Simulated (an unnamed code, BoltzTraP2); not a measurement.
## Carriers in Ba2SeS (invented, CuAu-ordered zincblende type)

How do electrons and holes move in Ba2SeS (invented, CuAu-ordered zincblende type)? Find the band edges, their curvature and the transport coefficients against doping.

Calculated with the unnamed code; DFT PBE, scalar-relativistic, plane waves, PAW.

## (1) Set-up

Symmetry: P-4m2, No. 115, tetragonal system. Conventional cell: a = 5.266 Å, b = 5.266 Å, c = 7.448 Å, α = 90.00°, β = 90.00°, γ = 90.00°. Nearest to S lie 4 Ba at 3.22 Å. Se has 4 Ba at 3.22 Å nearest. Nearest to Ba lie 2 S at 3.22 Å and 2 Se at 3.22 Å. Farther neighbours and most contacts between anions are not listed.

## (2) A first look on a coarse mesh

A coarse mesh with broad smearing shows cheaply whether there is a gap and how far the cell is from rest. The later settings follow from it.

input.yaml

```yaml
crystal:
  lattice:
    - [5.2664, 0.0, 0.0]
    - [0.0, 5.2664, 0.0]
    - [0.0, 0.0, 7.44782]
  atoms:
    - { symbol: S, position: [0.0, 0.0, 0.0] }
    - { symbol: Se, position: [0.5, 0.5, 0.5] }
    - { symbol: Ba, position: [0.0, 0.5, 0.25] }
    - { symbol: Ba, position: [0.5, 0.0, 0.75] }
kpoints:
  mp_grid: { grid: [4, 4, 4] }
hamiltonian:
  xc: pbe
scf:
  occupations: { method: gaussian, width: 0.1 }
output:
  forces: true
  stress: true
  eigenvalues: true
```

The run is started by

```
$ dft run input.yaml --threads 2 --pin off --max-ram 5120MiB --backend cpu --events-out ev --progress --plain --runs-dir out
```

Numbers of over 12 decimals in the logs are rounded to 6 here.

The log of the run:

```text
Engine: dft, x86_64-unknown-linux-gnu
Pseudopotentials: kind: paw
Pseudopotential: S, paw, valence charge 6, recommended cutoff 420 eV (normal), S.paw
Pseudopotential: Se, paw, valence charge 16, recommended cutoff 420 eV (normal), Se.paw
Pseudopotential: Ba, paw, valence charge 10, recommended cutoff 420 eV (normal), Ba.paw
Functional definition: PBE
  parameter kappa = 0.804
  parameter beta = 0.066725
  exchange = pbe_x(kappa = kappa, mu = beta*pi^2/3)
  correlation = pbe_c(beta = beta)
Crystal: 4 atoms, lattice volume = 206.565 Å³
Basis set: ecut = 420 eV, 4033 PW (Γ), exchange–correlation on 72×72×100 points (8 copies of the dense FFT grid, shifted against one another)
Bands: 26, of which v1, the nominal top of the filled ones, is band 21 counted from 1 (20 counted from 0)
Symmetry: 8 space group operations
Space group: P-4m2 (ITA 115), of the structure as read, at distance tolerance 5.9e-5 Å
k-points: 18 of 64 (time reversal used)
Non-local potential: S, projectors of the file, l = 0: 2, l = 1: 2, l = 2: 2
Non-local potential: Se, projectors of the file, l = 0: 2, l = 1: 2, l = 2: 3, l = 3: 1
Non-local potential: Ba, projectors of the file, l = 0: 3, l = 1: 2, l = 2: 2, l = 3: 2
PAW form: soft (Blöchl's): semilocal exchange-correlation on the pseudo side does not see the compensation charge
PAW one-centre angular grid: S, 110 points (default); XC on 64 Gauss nodes
PAW one-centre angular grid: Se, 590 points (default); XC on 64 Gauss nodes
PAW one-centre angular grid: Ba, 194 points (default); XC on 64 Gauss nodes
Initial density: superposition of atomic densities (neutral atoms: chi_scale 0, normalization atom), corrected by the library's trained network
Initial wavefunctions: pseudopotential atomic-orbital guess
Functional: x = pbe(κ = 0.804, μ = 0.219515), c = pbe(β = 0.066725)
SCF iter   1: F=—  HF=-18277.477473 eV  |F-HF|=—  |Δ(HF+E_count)|=         —  Δρ=1.35e-3  dr2=8.73e-3  ethr=1.77e-3  ⟨swp⟩=10.5  Hψ=2681  notcnv=0
preconditioner: auto → Resta (q_TF=auto, 2.092 Å⁻¹)  ε∞=2.6  [insulator: Δε(μ)=2.425 eV  Ē_g=10.745 eV  σ=0.100 eV  W_gap=1.00  n_scr=36 (ndim 8)  ℏωp=13.7 eV  f_vac=0.195  D(μ)=0.00/eV (n_scr^D=0)  ε∞_Penn≈2.6]
SCF iter   2: F=—  HF=-18277.477073 eV  |F-HF|=—  |Δ(HF+E_count)|=   4.00e-4  Δρ=5.51e-4  dr2=1.25e-3  ethr=2.08e-5  ⟨swp⟩=2.0  Hψ=818  notcnv=0  defer=1
SCF iter   3: F=—  HF=-18277.478095 eV  |F-HF|=—  |Δ(HF+E_count)|=   1.02e-3  Δρ=2.83e-4  dr2=4.63e-4  ethr=2.98e-6  ⟨swp⟩=2.5  Hψ=686  notcnv=0
automatic band count: iteration 3 solves 25 bands in place of 26: the levels show a gap, and the empty bands left out lie too high to hold charge; the band table lists the bands solved (type scf.n_extra_bands for more)
SCF iter   4: F=—  HF=-18277.478784 eV  |F-HF|=—  |Δ(HF+E_count)|=   6.89e-4  Δρ=6.62e-5  dr2=1.69e-5  ethr=1.10e-6  ⟨swp⟩=2.1  Hψ=693  notcnv=0
SCF iter   5: F=—  HF=-18277.478896 eV  |F-HF|=—  |Δ(HF+E_count)|=   1.12e-4  Δρ=2.99e-5  dr2=3.01e-6  ethr=4.02e-8  ⟨swp⟩=2.0  Hψ=828  notcnv=0
SCF iter   6: F=—  HF=-18277.478912 eV  |F-HF|=—  |Δ(HF+E_count)|=   1.59e-5  Δρ=1.43e-5  dr2=8.06e-7  ethr=7.16e-9  ⟨swp⟩=2.0  Hψ=828  notcnv=0
SCF iter   7: F=-18277.478913 eV  HF=-18277.478913 eV  |F-HF|=1.31e-7  |Δ(HF+E_count)|=   1.29e-6  Δρ=3.68e-6  dr2=2.99e-8  ethr=2.38e-10  ⟨swp⟩=5.7  Hψ=2590  notcnv=0
SCF 1 converged in 7 iterations: F = -18277.478913 eV  dr2 = 2.99e-8
  greatest PAW one-centre occupation: 1.000 electrons in one spin orbital (limit 2), on the Se atom at site 1 (counted from 0), in its partial waves of l = 2
SCF converged after 7 iterations
Free energy (F): -18277.478913 eV
Harris-Foulkes:  -18277.478913 eV  (|F-HF|=1.31e-7)
Internal energy: -18277.478913 eV  (E = F + TS)
E sigma→0 (E₀):  -18277.478913 eV
Fermi energy:    3.743060 eV
--- Per-component energies (eV) ---
  E_band       = -636.568244
  E_kinetic    = 558.694913
  E_local      = -4517.249495  (includes V_loc(G=0)·N_el)
  E_nonlocal   = -454.683406
  E_hartree    = 2044.910671
  E_xc         = -537.329822
  E_vxc        = -456.374149  (∫ρ·V_xc dr)
  E_paw        = -12962.702198  (= ΣΔE_a)
  E_vpaw       = 143.223085  (= ΣTr[D̂ρ^β])
  E_aug_tail   = -0.000608  (compensation charges beyond the density's cutoff)
  E_ewald      = -2409.118969
  E_smearing   = -0.000000  (= −TS)
  E_closure    = -0.000000  (closes the sum)
  Σ components = -18277.478913   (vs F -18277.478913, Δ=0.00e0)
--- Forces (eV/Å), atoms counted from 1 ---
  atom   1  S      0.00000000     0.00000000     0.00000000
  atom   2  Se     0.00000000     0.00000000     0.00000000
  atom   3  Ba     0.00000000     0.00000000    -0.40492872
  atom   4  Ba     0.00000000     0.00000000     0.40492872
  max |Σ_I F_I| component: 5.55e-17 eV/Å
--- Stress (GPa, compression-positive) ---
       -2.215244       0.000000       0.000000
        0.000000      -2.215244       0.000000
        0.000000       0.000000      -2.214566
  P = ⅓ Tr σ = -2.2150 GPa (-22.150 kbar)
--- Band table (eV; the first three rows and the last of 18) ---
  k-point 0: bands = [... 17 lower, 2.0216, 2.0486, 2.4968, 2.4968, 4.9518, 5.7957, 6.7703, 7.2056]
  k-point 1: bands = [... 17 lower, 2.0772, 2.0772, 2.4221, 2.4221, 5.3649, 5.8451, 6.8195, 7.0461]
  k-point 2: bands = [... 17 lower, 2.1805, 2.1805, 2.2999, 2.2999, 6.0417, 6.1875, 6.4448, 6.5328]
  k-point 17: bands = [... 17 lower, 2.1317, 2.1317, 2.4622, 2.5311, 5.7439, 5.8250, 6.5941, 6.5941]
```

Run time: 3.7 s. Hardware: 2 threads of Intel Xeon Platinum 8375C at 2.90GHz (Ice Lake), shared host; peak memory 0.48 GiB.

A gap read on the k-mesh alone can miss the band edges.

Numbers from this step:

```
free energy                         : -18277.4789 eV
pressure                            : -2.215 GPa
energy per atom                     : -4569.3697 eV
volume per atom                     : 51.64 Å³
VBM k                               : -0.5, -0.5, -0.5
CBM k                               : 0, 0, 0
gap on the ground-state mesh        : 2.421 eV
direct gap on the ground-state mesh : 2.455 eV
```

Force by atom:

| atom | x (eV/Å) | y (eV/Å) | z (eV/Å) | size |
| --- | --- | --- | --- | --- |
| S1 | 0.000 | 0.000 | 0.000 | 0.000 |
| Se2 | 0.000 | 0.000 | 0.000 | 0.000 |
| Ba3 | 0.000 | 0.000 | -0.405 | 0.405 |
| Ba4 | 0.000 | 0.000 | 0.405 | 0.405 |

The cell starts stretched (-2.2 GPa), and the mesh shows a gap of 2.42 eV.

## (3) Relaxing the structure

Band edges move by tens of meV for each per cent of volume, so cell and ions are relaxed before anything is read from the bands.

input.yaml, the sections that differ from step 2:

```yaml
kpoints:
  mp_grid: { grid: [6, 6, 4] }
scf:
  occupations: { method: gaussian, width: 0.02 }
relax:
  adjacent_minimum: "off"
  f_tol: 0.005
  max_steps: 80
  cell: { stress_tol: 0.05 }
# crystal, hamiltonian, output: as in step 2
```

The log of the run:

```text
[...]
Crystal: 4 atoms, lattice volume = 206.565 Å³
Basis set: ecut = 420 eV, 4033 PW (Γ), exchange–correlation on 72×72×100 points (8 copies of the dense FFT grid, shifted against one another)
Bands: 26, of which v1, the nominal top of the filled ones, is band 21 counted from 1 (20 counted from 0)
Symmetry: 8 space group operations
[...]
k-points: 30 of 144 (time reversal used)
[...]
SCF iter   1: F=—  HF=-18277.477144 eV  |F-HF|=—  |Δ(HF+E_count)|=         —  Δρ=1.33e-3  dr2=8.44e-3  ethr=1.77e-3  ⟨swp⟩=12.0  Hψ=4625  notcnv=0
[...]
SCF iter   7: F=-18277.478933 eV  HF=-18277.478933 eV  |F-HF|=1.46e-7  |Δ(HF+E_count)|=   8.01e-7  Δρ=3.48e-6  dr2=3.14e-8  ethr=2.38e-10  ⟨swp⟩=8.7  Hψ=4458  notcnv=0
SCF 1 converged in 7 iterations: F = -18277.478933 eV  dr2 = 3.14e-8
[...]
relax step   1: F+E_penalty+E_count = -18277.47893280 eV  Δ(F+E_penalty+E_count) = +0.000e0 eV  max|allowed force component| = 4.049e-1 eV/Å  Δτ_max = 0.0000 Å  P = -2.215 GPa  Ω = 206.565 Å³  (7 SCF iters, dr2 threshold 1.00e-7 eV, accepted)
Crystal: 4 atoms, lattice volume = 186.601 Å³
Basis set: ecut = 420 eV, 3609 PW (Γ), exchange–correlation on 72×72×100 points (8 copies of the dense FFT grid, shifted against one another)
[...]
iter 1 solved again at ethr=3.54e-4 eV; its pass at ethr=3.10e-3 eV (dr2=1.49e-1 eV) is discarded
[...]
SCF iter   7: F=-18277.671522 eV  HF=-18277.671521 eV  |F-HF|=4.96e-7  |Δ(HF+E_count)|=   1.08e-5  Δρ=1.10e-5  dr2=3.67e-7  ethr=9.52e-10  ⟨swp⟩=9.7  Hψ=4774  notcnv=0
the search or the solves at the SCF's close seem to have found levels that the self-consistency loop had missed (the run counts 1). By its estimate they hold under 1e-12 electrons; where the run keeps them, the occupations were computed again with them
SCF 2 converged in 7 iterations: F = -18277.671522 eV  dr2 = 3.67e-7
relax step   2: F+E_penalty+E_count = -18277.67152198 eV  Δ(F+E_penalty+E_count) = -1.926e-1 eV  max|allowed force component| = 2.625e-1 eV/Å  Δτ_max = 0.1340 Å  P = -0.258 GPa  Ω = 186.601 Å³  energy of the carried Pulay correction = +1.929e-4 eV  (7 SCF iters, dr2 threshold 4.00e-7 eV, accepted)
Crystal: 4 atoms, lattice volume = 180.332 Å³
Basis set: ecut = 420 eV, 3563 PW (Γ), exchange–correlation on 72×72×100 points (8 copies of the dense FFT grid, shifted against one another)
[...]
SCF iter   6: F=-18277.663656 eV  HF=-18277.663656 eV  |F-HF|=3.13e-8  |Δ(HF+E_count)|=   1.36e-5  Δρ=7.75e-6  dr2=2.32e-7  ethr=9.52e-10  ⟨swp⟩=6.1  Hψ=4416  notcnv=0
SCF 3 converged in 6 iterations: F = -18277.663656 eV  dr2 = 2.32e-7
relax step   3: F+E_penalty+E_count = -18277.66365603 eV  Δ(F+E_penalty+E_count) = +7.866e-3 eV  max|allowed force component| = 2.861e-1 eV/Å  Δτ_max = 0.0914 Å  P = +0.667 GPa  Ω = 180.332 Å³  energy of the carried Pulay correction = +2.576e-4 eV  (6 SCF iters, dr2 threshold 4.00e-7 eV, rejected (line search))
[...]
relax step   4: F+E_penalty+E_count = -18277.68470909 eV  Δ(F+E_penalty+E_count) = -1.319e-2 eV  max|allowed force component| = 6.839e-4 eV/Å  Δτ_max = 0.0452 Å  P = -0.054 GPa  Ω = 185.055 Å³  energy of the carried Pulay correction = +2.086e-4 eV  (10 SCF iters, accepted)
[...]
relax step   5: F+E_penalty+E_count = -18277.68477912 eV  Δ(F+E_penalty+E_count) = -7.003e-5 eV  max|allowed force component| = 4.304e-4 eV/Å  Δτ_max = 0.0000 Å  P = +0.010 GPa  Ω = 184.591 Å³  energy of the carried Pulay correction = +2.134e-4 eV  (6 SCF iters, dr2 threshold 7.83e-9 eV, accepted)
Basis set: ecut = 420 eV, 3579 PW (Γ), exchange–correlation on 72×72×96 points (8 copies of the dense FFT grid, shifted against one another)
[...]
SCF iter   5: F=-18277.684528 eV  HF=-18277.684528 eV  |F-HF|=3.64e-11  |Δ(HF+E_count)|=  7.28e-10  Δρ=7.13e-8  dr2=1.03e-11  ethr=1.00e-12  ⟨swp⟩=4.2  Hψ=3673  notcnv=0
SCF 6 converged in 5 iterations: F = -18277.684528 eV  dr2 = 1.03e-11
relax step   6: F+E_penalty+E_count = -18277.68452812 eV  Δ(F+E_penalty+E_count) = +2.510e-4 eV  max|allowed force component| = 4.612e-4 eV/Å  Δτ_max = 0.0000 Å  P = +0.010 GPa  Ω = 184.591 Å³  stress off target by 1.30e-2 GPa  SCF on the basis re-selected at this cell (its energy is not comparable with the rows above)  (5 SCF iters)
basis re-selected at this cell: Δ(F+E_penalty+E_count) = +2.510e-4 eV, ΔP = +0.000 GPa vs the last step (what re-selecting the basis moved, of the pressure what is left beyond the Pulay correction that the steps carried, after the strain that the cell walked since its last selection, with what the two solves' SCF thresholds leave and, on support functions, any second-order correction that the steps lacked; it is no measure of the basis error at this ecutwfc). The dense FFT grid was sized anew with the basis: this SCF ran on 36×36×48 points, the steps before it on 36×36×50, so part of this shift can come from that change (see relax.cell in the input reference). [rest of the remark cut]
SCF converged after 5 iterations
Free energy (F): -18277.684528 eV
[...]
Internal energy: -18277.684528 eV  (E = F + TS)
E sigma→0 (E₀):  -18277.684528 eV
Fermi energy:    4.578213 eV
[...]
--- Forces (eV/Å), atoms counted from 1 ---
  atom   1  S     -0.00000000    -0.00000000     0.00000000
  atom   2  Se    -0.00000000    -0.00000000     0.00000000
  atom   3  Ba     0.00000000     0.00000000     0.00046121
  atom   4  Ba     0.00000000     0.00000000    -0.00046121
  max |Σ_I F_I| component: 3.12e-17 eV/Å
--- Stress (GPa, compression-positive) ---
        0.008637      -0.000000      -0.000000
       -0.000000       0.008637      -0.000000
       -0.000000      -0.000000       0.013009
  P = ⅓ Tr σ = 0.0101 GPa (0.101 kbar)
--- Band table (eV; the first three rows and the last of 30) ---
  k-point 0: bands = [... 17 lower, 2.6149, 2.6452, 3.2860, 3.2860, 5.8563, 6.6456, 7.7067, 8.1493, ... 1 higher]
  k-point 1: bands = [... 17 lower, 2.6845, 2.6845, 3.1879, 3.1879, 6.3056, 6.6767, 7.7594, 8.0250, ... 1 higher]
  k-point 2: bands = [... 17 lower, 2.7980, 2.7980, 3.0465, 3.0465, 6.8930, 7.0440, 7.4457, 7.5884, ... 1 higher]
  k-point 29: bands = [... 17 lower, 2.8218, 2.8218, 3.2293, 3.3001, 6.5202, 6.6702, 7.4552, 7.4552, ... 1 higher]
--- Relaxed structure (5 steps of the walk, 4 accepted, 1 SCFs on fresh bases) ---
  F+E_penalty+E_count = -18277.68452812 eV   max|allowed force component| = 4.612e-4 eV/Å   (the final SCF, on the basis selected at the relaxed cell)
  cell:  # Å, volume = 184.5915 Å³
    - [5.075952, 0, 0]
    - [0, 5.075952, 0.0]
    - [0, 0.0, 7.164349]
  atoms:
    - { symbol: S, position: [0, 0, 0.0] }
    - { symbol: Se, position: [0.500000, 0.500000, 0.5] }
    - { symbol: Ba, position: [0, 0.500000, 0.238078] }
    - { symbol: Ba, position: [0.500000, 0, 0.761922] }
```

Elapsed: 45 s, on 2 threads; peak memory 0.57 GiB; 89 s of CPU time.

Relaxation path:

```csv
step,energy less that of the first step (eV),largest force component (eV/Å),pressure (GPa),volume (Å³)
1,0.0000,0.4049,-2.21,206.57
2,-0.1926,0.2625,-0.26,186.60
3,-0.1847,0.2861,0.67,180.33
4,-0.2058,0.0007,-0.05,185.05
5,-0.2058,0.0004,0.01,184.59
6*,-0.2056,0.0005,0.01,184.59
```

Relaxation steps marked * repeat the geometry before them on a plane-wave basis chosen anew for their cell, so energy and pressure can jump there. Relaxation step 3 was tried and not accepted.

Forces are held to the 8 operations that the run works with; a distortion that breaks them can't arise in this run.

```csv
"conventional cell, symmetrised",before,after,change
a (Å),5.266,5.076,-3.6 %
b (Å),5.266,5.076,-3.6 %
c (Å),7.448,7.164,-3.8 %
volume (Å³/atom),51.64,46.15,-10.6 %
```

The atoms that moved most (Å, as changes of fractional coordinates times the final cell):

| atom | dx | dy | dz | length |
| --- | --- | --- | --- | --- |
| Ba4 | 0.000 | 0.000 | 0.085 | 0.085 |
| Ba3 | 0.000 | 0.000 | -0.085 | 0.085 |

This step gave:

```yaml
free_energy: -18277.6845 eV
pressure: 0.01009 GPa
energy_per_atom: -4569.4211 eV
volume_per_atom: 46.15 Å³
gap_on_the_ground_state_mesh: 2.556 eV
direct_gap_on_the_ground_state_mesh: 2.570 eV
```

The relaxation ends with a largest force component of 4.6e-4 eV/Å and a pressure of 0.01 GPa.

## (4) Relaxing the structure

This relaxation starts from the cell in which the run before ended, with a plane-wave basis chosen for that cell.

input.yaml, the sections that differ from step 3:

```yaml
crystal:
  lattice:
    - [5.0759515269, 0.0, 0.0]
    - [0.0, 5.0759515269, 0.0]
    - [0.0, 0.0, 7.1643494294]
  atoms:
    - { symbol: S, position: [0.0, 0.0, 0.0] }
    - { symbol: Se, position: [0.5, 0.5, 0.5] }
    - { symbol: Ba, position: [0.0, 0.5, 0.2380782305] }
    - { symbol: Ba, position: [0.5, 0.0, 0.7619217695] }
# kpoints, hamiltonian, scf, output, relax: as in step 3
```

The log of the run:

```text
[...]
Crystal: 4 atoms, lattice volume = 184.591 Å³
Basis set: ecut = 420 eV, 3579 PW (Γ), exchange–correlation on 72×72×96 points (8 copies of the dense FFT grid, shifted against one another)
Bands: 26, of which v1, the nominal top of the filled ones, is band 21 counted from 1 (20 counted from 0)
Symmetry: 8 space group operations
[...]
k-points: 30 of 144 (time reversal used)
[...]
--- Relaxed structure (1 steps of the walk, 1 accepted, 1 SCFs on fresh bases) ---
[...]
cell:  # Å, volume = 184.5915 Å³
    - [5.0759515269, 0.0, 0.0]
    - [0.0, 5.0759515269, 0.0]
    - [0.0, 0.0, 7.1643494294]
  atoms:
    - { symbol: S, position: [0.0, 0.0, 0.0] }
    - { symbol: Se, position: [0.5, 0.5, 0.5] }
    - { symbol: Ba, position: [0.0, 0.5, 0.238078] }
    - { symbol: Ba, position: [0.5, 0.0, 0.7619217695] }
[key lines of the parts left out:]
SCF converged after 5 iterations
Free energy (F): -18277.684528 eV
Fermi energy:    4.578215 eV
P = ⅓ Tr σ = 0.0101 GPa (0.101 kbar)
```

The job ended after 12 s (2 threads; peak memory 0.54 GiB).

Little changed from the start: no atom moved by 0.005 Å and no cell edge by 0.1 %.

## (5) Tight relaxation

The runs that follow take small differences, which need a base closer to rest than an ordinary relaxation gives.

Edit input.yaml of step 4 so:

```diff
@@ -15,3 +15,3 @@
 scf:
-  occupations: { method: gaussian, width: 0.02 }
+  occupations: { method: fixed }
 output:
@@ -22,4 +22,4 @@
   adjacent_minimum: "off"
-  f_tol: 0.005
-  max_steps: 80
-  cell: { stress_tol: 0.05 }
+  f_tol: 0.001
+  max_steps: 60
+  cell: { stress_tol: 0.01 }
```

The log of the run:

```text
[...]
Crystal: 4 atoms, lattice volume = 184.591 Å³
Basis set: ecut = 420 eV, 3579 PW (Γ), exchange–correlation on 72×72×96 points (8 copies of the dense FFT grid, shifted against one another)
Bands: 26, of which v1, the nominal top of the filled ones, is band 21 counted from 1 (20 counted from 0)
Symmetry: 8 space group operations
[...]
k-points: 30 of 144 (time reversal used)
[...]
--- Relaxed structure (2 steps of the walk, 2 accepted, 1 SCFs on fresh bases) ---
[...]
cell:  # Å, volume = 184.6717 Å³
    - [5.076451, 0.0, 0]
    - [0.0, 5.076451, 0.0]
    - [0, 0.0, 7.166051]
  atoms:
    - { symbol: S, position: [0, 0.0, 0] }
    - { symbol: Se, position: [0.500000, 0.500000, 0.500000] }
    - { symbol: Ba, position: [0, 0.500000, 0.238105] }
    - { symbol: Ba, position: [0.500000, 0.0, 0.761895] }
[key lines of the parts left out:]
SCF converged after 5 iterations
Free energy (F): -18277.684531 eV
Fermi energy:    3.296705 eV
P = ⅓ Tr σ = -0.0009 GPa (-0.009 kbar)
```

Wall time 19 s (2 threads); peak memory 0.54 GiB; 38 s of CPU time.

Little changed from the start: no atom moved by 0.005 Å and no cell edge by 0.1 %.

This step gave:

```
pressure        : -9.49e-4 GPa
volume per atom : 46.17 Å³
```

(Continued in part 2 of 4.)

[Launcher and loader lines and one remark on files are left out of these logs.]

[Logs are printed without paths, hosts, clocks, repeated set-up lines and the standing remarks that a program may print on its own settings, such as how far it seeks lower states.]

[Hosts, paths, dates, database ids (printed as entryN), source tags and the programs' standing remarks are cut or masked in the printed files.]
